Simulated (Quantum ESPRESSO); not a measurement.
# Simulated XPS, UPS and emission spectra of MnO2, part 20 of 28

What would valence photoemission of MnO2 look like, and what sets its shape?

Quantum ESPRESSO 7.5; DFT, PBE, plane waves, ultrasoft GBRV pseudopotentials, scalar-relativistic (the session's first sound run).

So far, absolute magnetization (μB): step 2 (the base run: self-consistent run) 6.19; step 6 (with a Hubbard U: self-consistent run) 6.87; step 10 (antiparallel moments: self-consistent run) 6.43; step 12 (with PBEsol: self-consistent run) 6.19; step 20 (another Hubbard U: self-consistent run) 8.26.

## 21. Another Hubbard U: levels for the DOS

Level of this step: DFT, PBE+U, plane waves, ultrasoft GBRV pseudopotentials, scalar-relativistic (Quantum ESPRESSO).

The levels for the density of states are solved on the fixed potential, without another SCF cycle.

nscf.in

```
&control
  calculation = 'nscf'
  prefix = 'pes'
  outdir = './tmp'
  pseudo_dir = './pp'
  verbosity = 'high'
/
&system
  ibrav = 0
  nat = 6
  ntyp = 2
  ecutwfc = 40.0
  ecutrho = 200.0
  occupations = 'smearing'
  nbnd = 45
  smearing = 'fd'
  degauss = 0.00147
  nspin = 2
  starting_magnetization(1) = 0.267
/
&electrons
  conv_thr = 3.6e-08
  mixing_beta = 0.3
  electron_maxstep = 120
  diago_full_acc = .true.
/
ATOMIC_SPECIES
Mn 54.9380 mn_pbe_v1.5.uspp.F.UPF
O 15.9990 o_pbe_v1.2.uspp.F.UPF
CELL_PARAMETERS angstrom
 4.398300000 0.000000000 0.000000000
 0.000000000 4.398300000 0.000000000
 0.000000000 0.000000000 2.873000000
ATOMIC_POSITIONS crystal
Mn 0.500000000 0.500000000 0.500000000
Mn 0.000000000 0.000000000 0.000000000
O 0.805150000 0.194850000 0.500000000
O 0.694850000 0.694850000 0.000000000
O 0.194850000 0.805150000 0.500000000
O 0.305150000 0.305150000 0.000000000
K_POINTS automatic
8 8 14 0 0 0
HUBBARD (ortho-atomic)
U Mn-3d 7.0
```

Command:

```sh
$ OMP_NUM_THREADS=1 mpirun -n 4 pw.x -nk 4 -in nscf.in > nscf.out
```

The program printed:

```text
[banner, memory and clock lines left out]
Program PWSCF v.7.5 starts

          URL

     Atomic positions and unit cell read from directory:
     ./tmp/pes.save/

     Message from routine setup:
     using ibrav=0 with symmetry is DISCOURAGED, use correct ibrav instead

     G-vector sticks info

     bravais-lattice index     =            0
     lattice parameter (alat)  =       8.3116  a.u.
     unit-cell volume          =     375.0610 (a.u.)^3
     number of atoms/cell      =            6
     number of atomic types    =            2
     number of electrons       =        54.00
     number of Kohn-Sham states=           45
     kinetic-energy cutoff     =      40.0000  Ry
     charge density cutoff     =     200.0000  Ry
     Exchange-correlation= SLA  PW   PBE  PBE
                           (   1   4   3   4   0   0   0)
     Hubbard projectors: ortho-atomic
     Hubbard parameters of DFT+U (Dudarev formulation) in eV:
     U(Mn-3d) =  7.0000

     Internal variables: lda_plus_u =T, lda_plus_u_kind = 0

     Internal variables: orbital_resolved =F, hub_pot_fix =F, apply_U = F

     celldm(1)=   8.311582  celldm(2)=   0.000000  celldm(3)=   0.000000
     celldm(4)=   0.000000  celldm(5)=   0.000000  celldm(6)=   0.000000

     crystal axes: (cart. coord. in units of alat)
               a(1) = (   1.000000   0.000000   0.000000 )
               a(2) = (   0.000000   1.000000   0.000000 )
               a(3) = (   0.000000   0.000000   0.653207 )

     reciprocal axes: (cart. coord. in units 2 pi/alat)
               b(1) = (  1.000000  0.000000  0.000000 )
               b(2) = (  0.000000  1.000000  0.000000 )
               b(3) = (  0.000000  0.000000  1.530908 )

     PseudoPot. # 1 for Mn read from file:
     ./pp/mn_pbe_v1.5.uspp.F.UPF
     Pseudo is Ultrasoft + core correction, Zval = 15.0
     Generated by new atomic code, or converted to UPF format
     Using radial grid of  859 points,  6 beta functions with:
                l(1) =   0
                l(2) =   0
                l(3) =   1
                l(4) =   1
                l(5) =   2
                l(6) =   2
     Q(r) pseudized with  8 coefficients,  rinner =    0.950   0.950   0.950
                                                       0.950   0.950

     PseudoPot. # 2 for O  read from file:
     ./pp/o_pbe_v1.2.uspp.F.UPF
     Pseudo is Ultrasoft + core correction, Zval =  6.0
     Generated by new atomic code, or converted to UPF format
     Using radial grid of  737 points,  5 beta functions with:
                l(1) =   0
                l(2) =   0
                l(3) =   1
                l(4) =   1
                l(5) =   2
     Q(r) pseudized with  8 coefficients,  rinner =    0.900   0.900   0.900
                                                       0.900   0.900

     atomic species   valence    mass     pseudopotential
     Mn               15.00    54.93800     Mn( 1.00)
     O                 6.00    15.99900     O ( 1.00)

     Starting magnetic structure
     atomic species   magnetization
     Mn              0.267
     O               0.000

     16 Sym. Ops., with inversion, found ( 8 have fractional translation)

                                    s                        frac. trans.

      isym =  1     identity

 cryst.   s( 1) = (     1          0          0      )
                  (     0          1          0      )
                  (     0          0          1      )

 cart.    s( 1) = (  1.0000000  0.0000000  0.0000000 )
                  (  0.0000000  1.0000000  0.0000000 )
                  (  0.0000000  0.0000000  1.0000000 )

      isym =  2     180 deg rotation - cart. axis [0,0,1]

 cryst.   s( 2) = (    -1          0          0      )
                  (     0         -1          0      )
                  (     0          0          1      )

 cart.    s( 2) = ( -1.0000000  0.0000000  0.0000000 )
                  (  0.0000000 -1.0000000  0.0000000 )
                  (  0.0000000  0.0000000  1.0000000 )

      isym =  3     180 deg rotation - cart. axis [0,1,0]

 cryst.   s( 3) = (    -1          0          0      )    f =(  0.5000000 )
                  (     0          1          0      )       (  0.5000000 )
                  (     0          0         -1      )       (  0.5000000 )

 cart.    s( 3) = ( -1.0000000  0.0000000  0.0000000 )    f =(  0.5000000 )
                  (  0.0000000  1.0000000  0.0000000 )       (  0.5000000 )
                  (  0.0000000  0.0000000 -1.0000000 )       (  0.3266035 )

      isym =  4     180 deg rotation - cart. axis [1,0,0]

 cryst.   s( 4) = (     1          0          0      )    f =(  0.5000000 )
                  (     0         -1          0      )       (  0.5000000 )
                  (     0          0         -1      )       (  0.5000000 )

 cart.    s( 4) = (  1.0000000  0.0000000  0.0000000 )    f =(  0.5000000 )
                  (  0.0000000 -1.0000000  0.0000000 )       (  0.5000000 )
                  (  0.0000000  0.0000000 -1.0000000 )       (  0.3266035 )

      isym =  5     180 deg rotation - cart. axis [1,1,0]

 cryst.   s( 5) = (     0          1          0      )
                  (     1          0          0      )
                  (     0          0         -1      )

 cart.    s( 5) = (  0.0000000  1.0000000  0.0000000 )
                  (  1.0000000  0.0000000  0.0000000 )
                  (  0.0000000  0.0000000 -1.0000000 )

      isym =  6     180 deg rotation - cart. axis [1,-1,0]

 cryst.   s( 6) = (     0         -1          0      )
                  (    -1          0          0      )
                  (     0          0         -1      )

 cart.    s( 6) = (  0.0000000 -1.0000000  0.0000000 )
                  ( -1.0000000  0.0000000  0.0000000 )
                  (  0.0000000  0.0000000 -1.0000000 )

      isym =  7      90 deg rotation - cart. axis [0,0,-1]

 cryst.   s( 7) = (     0         -1          0      )    f =(  0.5000000 )
                  (     1          0          0      )       (  0.5000000 )
                  (     0          0          1      )       (  0.5000000 )

 cart.    s( 7) = (  0.0000000  1.0000000  0.0000000 )    f =(  0.5000000 )
                  ( -1.0000000  0.0000000  0.0000000 )       (  0.5000000 )
                  (  0.0000000  0.0000000  1.0000000 )       (  0.3266035 )

      isym =  8      90 deg rotation - cart. axis [0,0,1]

 cryst.   s( 8) = (     0          1          0      )    f =(  0.5000000 )
                  (    -1          0          0      )       (  0.5000000 )
                  (     0          0          1      )       (  0.5000000 )

 cart.    s( 8) = (  0.0000000 -1.0000000  0.0000000 )    f =(  0.5000000 )
[...]
Computing kpt #:    16  of    60 on this pool

[...]
Computing kpt #:    53  of    60 on this pool

     Computing kpt #:    54  of    60 on this pool

     Computing kpt #:    55  of    60 on this pool

     Computing kpt #:    56  of    60 on this pool

     Computing kpt #:    57  of    60 on this pool

     Computing kpt #:    58  of    60 on this pool

     Computing kpt #:    59  of    60 on this pool

     Computing kpt #:    60  of    60 on this pool

     ethr =  6.67E-11,  avg # of iterations = 26.6

     End of band structure calculation

 ------ SPIN UP ------------

          k = 0.0000 0.0000 0.0000 (  1583 PWs)   bands (ev):

   -71.8204 -71.8181 -40.4950 -40.4873 -40.4873 -40.4867 -40.4583 -40.4583
    -8.8224  -7.0711  -6.4445  -6.4445   1.4498   2.0102   2.0885   3.6753
     3.6753   4.2390   4.9268   4.9268   5.0134   6.1815   7.1213   7.1213
     7.6745   9.2020   9.2966   9.6015  10.1482  10.1482  10.7191  13.1207
    13.1207  13.7002  18.6397  21.8425  21.8425  24.2192  25.8406  25.9952
[...]
occupation numbers
     1.0000   1.0000   1.0000   1.0000   1.0000   1.0000   1.0000   1.0000
     1.0000   1.0000   1.0000   1.0000   1.0000   1.0000   1.0000   1.0000
     1.0000   1.0000   1.0000   1.0000   1.0000   1.0000   1.0000   1.0000
     1.0000   1.0000   1.0000   1.0000   0.9999   0.9999   0.0000   0.0000
     0.0000   0.0000   0.0000   0.0000   0.0000   0.0000   0.0000   0.0000
[...]
k = 0.0000 0.0000 0.1094 (  1591 PWs)   bands (ev):

   -71.8199 -71.8176 -40.5003 -40.4921 -40.4864 -40.4864 -40.4581 -40.4581
    -8.7685  -7.0481  -6.4613  -6.4613   1.5307   2.0790   2.1335   3.6081
     3.6081   4.2395   4.9379   4.9379   4.9679   6.1110   7.2329   7.2329
     7.4300   9.1918   9.4619   9.5058  10.1441  10.1441  10.6585  12.9881
    12.9881  13.6233  18.8241  22.0668  22.0668  24.3261  25.8361  26.0407
[...]
occupation numbers
     1.0000   1.0000   1.0000   1.0000   1.0000   1.0000   1.0000   1.0000
[...]
k = 0.0000 0.0000 0.2187 (  1615 PWs)   bands (ev):

[...]
occupation numbers
[...]
k = 0.0000 0.0000 0.3281 (  1611 PWs)   bands (ev):

[...]
occupation numbers
[...]
k = 0.0000 0.0000 0.4374 (  1611 PWs)   bands (ev):

[...]
occupation numbers
[...]
k = 0.0000 0.0000 0.5468 (  1611 PWs)   bands (ev):

[...]
occupation numbers
[...]
k = 0.0000 0.0000 0.6561 (  1611 PWs)   bands (ev):

[...]
occupation numbers
[...]
k = 0.0000 0.0000-0.7655 (  1602 PWs)   bands (ev):

[...]
occupation numbers
[...]
k = 0.0000 0.1250 0.0000 (  1603 PWs)   bands (ev):

[...]
occupation numbers
[...]
k = 0.0000 0.1250 0.1094 (  1604 PWs)   bands (ev):

[...]
occupation numbers
[...]
k = 0.0000 0.1250 0.2187 (  1596 PWs)   bands (ev):

[...]
occupation numbers
[...]
k = 0.0000 0.1250 0.3281 (  1610 PWs)   bands (ev):

[...]
occupation numbers
[...]
k = 0.0000 0.1250 0.4374 (  1611 PWs)   bands (ev):

[...]
occupation numbers
[...]
k = 0.0000 0.1250 0.5468 (  1608 PWs)   bands (ev):

[...]
occupation numbers
[...]
k = 0.0000 0.1250 0.6561 (  1605 PWs)   bands (ev):

[...]
occupation numbers
[...]
k = 0.0000 0.1250-0.7655 (  1596 PWs)   bands (ev):

[...]
occupation numbers
[...]
k = 0.0000 0.2500 0.0000 (  1595 PWs)   bands (ev):

[...]
k = 0.0000 0.2500 0.1094 (  1604 PWs)   bands (ev):

[...]
k = 0.0000 0.2500-0.7655 (  1612 PWs)   bands (ev):

[...]
k = 0.0000 0.3750-0.7655 (  1588 PWs)   bands (ev):

[...]
k = 0.0000-0.5000 0.0000 (  1628 PWs)   bands (ev):

[...]
k = 0.0000-0.5000 0.1094 (  1614 PWs)   bands (ev):

[...]
k = 0.0000-0.5000 0.2187 (  1612 PWs)   bands (ev):

[...]
k = 0.0000-0.5000 0.3281 (  1624 PWs)   bands (ev):

[...]
k = 0.0000-0.5000 0.4374 (  1598 PWs)   bands (ev):

[...]
k = 0.0000-0.5000 0.5468 (  1594 PWs)   bands (ev):

[...]
k = 0.0000-0.5000 0.6561 (  1572 PWs)   bands (ev):

[...]
k = 0.0000-0.5000-0.7655 (  1592 PWs)   bands (ev):

[...]
k = 0.1250 0.1250-0.7655 (  1600 PWs)   bands (ev):

[...]
k = 0.1250 0.2500-0.7655 (  1592 PWs)   bands (ev):

[...]
26.8607  27.1215  2
[... cut ...]
.0000   1.0000   1.0000   1.0000   1.0000   1.0000   1.0000   1.0000
[...]
k = 0.0000 0.1250-0.7655 (  1596 PWs)   bands (ev):

[...]
k = 0.0000 0.2500 0.6561 (  1611 PWs)   bands (ev):

[...]
k = 0.0000 0.2500-0.7655 (  1612 PWs)   bands (ev):

[...]
k = 0.0000 0.3750 0.0000 (  1614 PWs)   bands (ev):

[...]
k = 0.0000 0.3750 0.1094 (  1616 PWs)   bands (ev):

[...]
k = 0.0000 0.3750 0.2187 (  1603 PWs)   bands (ev):

[...]
k = 0.0000 0.3750 0.3281 (  1611 PWs)   bands (ev):

[...]
occupation numbers
[...]
k = 0.0000 0.3750 0.4374 (  1603 PWs)   bands (ev):

[...]
occupation numbers
[...]
k = 0.0000 0.3750 0.5468 (  1601 PWs)   bands (ev):

[...]
occupation numbers
[...]
k = 0.0000 0.3750 0.6561 (  1588 PWs)   bands (ev):

[...]
occupation numbers
[...]
k = 0.0000 0.3750-0.7655 (  1588 PWs)   bands (ev):

[...]
27.9230  27.9230  27.9770  27.9770  29.0604

     occupation numbers
[...]
0.0000   0.0000   0.0000   0.0000   0.0000

          k = 0.0000-0.5000 0.0000 (  1628 PWs)   bands (ev):

[...]
28.8708  28.8708  30.8267  30.8267  32.8246

     occupation numbers
[...]
0.0000   0.0000   0.0000   0.0000   0.0000

          k = 0.0000-0.5000 0.1094 (  1614 PWs)   bands (ev):

[...]
28.8031  28.8031  30.3154  30.3154  32.4962

     occupation numbers
[...]
0.0000   0.0000   0.0000   0.0000   0.0000

          k = 0.0000-0.5000 0.2187 (  1612 PWs)   bands (ev):

[...]
6.7370   6.7370   7.0594   7.0594   7.9848   7.9848   9.5794   9.5794
    14.7824  14.7824  15.0368  15.0368  15.4129  15.4129  15.5297  15.5297
    16.3038  16.3038  21.8054  21.8054  24.5858  24.5858  26.9527  26.9527
    28.4941  28.4941  29.5767  29.5767  31.6430

     occupation numbers
     1.0000   1.0000   1.0000   1.0000   1.0000   1.0000   1.0000   1.0000
     1.0000   1.0000   1.0000   1.0000   1.0000   1.0000   1.0000   1.0000
     1.0000   1.0000   1.0000   1.0000   1.0000   1.0000   1.0000   1.0000
     0.0000   0.0000   0.0000   0.0000   0.0000   0.0000   0.0000   0.0000
     0.0000   0.0000   0.0000   0.0000   0.0000   0.0000   0.0000   0.0000
     0.0000   0.0000   0.0000   0.0000   0.0000

          k = 0.0000-0.5000 0.3281 (  1624 PWs)   bands (ev):

   -67.6593 -67.659
```

Wall time 42 s (4 MPI ranks of Arm Neoverse V2, shared host); 2.8 min of CPU time.

This step gave:

```yaml
fermi_energy: 10.34 eV
```

(Part 20 of 28 ends here.)

[Logs are printed without paths, hosts, clocks, repeated set-up lines and the standing remarks that a program may print on its own settings, such as how far it seeks lower states.]

[Hosts, paths, dates, database ids (printed as entryN), source tags and the programs' standing remarks are cut or masked in the printed files.]

[Maps of the electrostatic potential energy from the unnamed code leave out the sawtooth potential of an applied field or a dipole correction, so their vacuum need not be flat; work functions include it.]

[Peak lists hold at most the 14 tallest peaks of each spectrum; further lines can be left out.]
